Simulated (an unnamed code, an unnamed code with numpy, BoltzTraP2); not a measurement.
# YSb (invented, zincblende type): Seebeck coefficient, 600 K against p-type doping, fitted and tested on a withheld row

System: YSb (invented, zincblende type), 1 Y and 1 Sb in the cell, space group F-43m. Cell as run: a = 4.915, b = 4.915, c = 4.915 Å, angles 60.0, 60.0, 60.0°, 2 atoms. From the study “Carriers in YSb (invented, zincblende type)”.

Method: DFT PBE, scalar-relativistic, plane waves, PAW (unnamed code). Settings shared by all rows: cutoff 420 eV. Semilocal functionals usually give gaps that are too small, and light masses that are too light along with them. Spin–orbit coupling is left out, which can shift and split bands of the heavier elements. The structure was built on a prototype and is not known to exist; its stability against other structures was not tested.

Boltzmann transport in rigid bands with a constant relaxation time, without phonon drag. Mean of the diagonal.

Results; the value marked ? is withheld:

```
p-type doping (cm⁻³)  Seebeck coefficient, 600 K (μV/K)
            1.000e17                             1044.4
            1.000e18                              846.5
            3.000e18                              751.9
            1.000e19                              648.1
            3.000e19                              553.5
            1.000e20                              450.1
            3.000e20                                  ?
            1.000e21                              254.8
```

**Question.** What Seebeck coefficient, 600 K should the row at p-type doping = 3.000e20 cm⁻³ hold? Fit a suitable law to the other rows.

**Law.** For a non-degenerate semiconductor the Seebeck coefficient moves by (k/e) ln 10 = 198 μV/K for each decade of carriers, a straight line in log10 n. Only rows with |S| over 200 μV/K (a picked bound, near the onset of degeneracy) and past any maximum of |S| are used. In symbols, S = c0 + c1 log10 n, with Seebeck coefficient, 600 K in μV/K.

**Fit.** Least squares on 7 rows: the means are 18.9934 for log10 n and 649.9 for the value; the sums about the means are Sxx = 10.5008 and Sxy = -2074.93. So c1 = Sxy/Sxx = -197.598 and c0 = 649.9 − c1 × 18.9934 = 4402.96.

```
p-type doping (cm⁻³)  log10 n  computed      fit  computed − fit
            1.000e17       17    1044.4  1043.79            0.61
            1.000e18       18     846.5   846.20            0.30
            3.000e18   18.477     751.9   751.94           -0.04
            1.000e19       19     648.1   648.60           -0.50
            3.000e19   19.477     553.5   554.34           -0.84
            1.000e20       20     450.1   451.00           -0.90
            1.000e21       21     254.8   253.40            1.40
```

The slope is -198 μV/K a decade, 100 % of the non-degenerate 198.

**Prediction.** At p-type doping = 3.000e20 cm⁻³, log10 n = 20.477, so the law predicts 356.75 μV/K. The computed value is 356.1 μV/K, 0.65 below the prediction (0.2 % of it). The row lies between fitted rows, so this is an interpolation. The miss is about equal to the rms residual of the fit, 0.77.

Measured cost of this study's runs, whether or not they are used above (unnamed code, PBE, YSb, 2 atoms, cutoff 420 eV), all on 2 threads of Arm Neoverse V2, shared host:

| run | k-mesh | dense mesh | runs | wall time |
| --- | --- | --- | --- | --- |
| SCF | 4×4×4 | – | 1 | 0.82 s |
| cell relaxation | 6×6×6 | – | 1 | 8.3 s |
| cell relaxation | 8×8×8 | – | 2 | 4.5 to 6.2 s each |
| SCF | 8×8×8 | – | 1 | 5.3 s |
| SCF, dense-mesh levels and bands, from a saved state | 8×8×8 | 16×16×16 | 1 | 11 s |
| SCF and states at listed k-points, from a saved state | 8×8×8 | – | 1 | 8.3 s |

[Launcher and loader lines and one remark on files are left out of these logs.]

[Logs are printed without paths, hosts, clocks, repeated set-up lines and the standing remarks that a program may print on its own settings, such as how far it seeks lower states.]

[Hosts, paths, dates, database ids (printed as entryN), source tags and the programs' standing remarks are cut or masked in the printed files.]
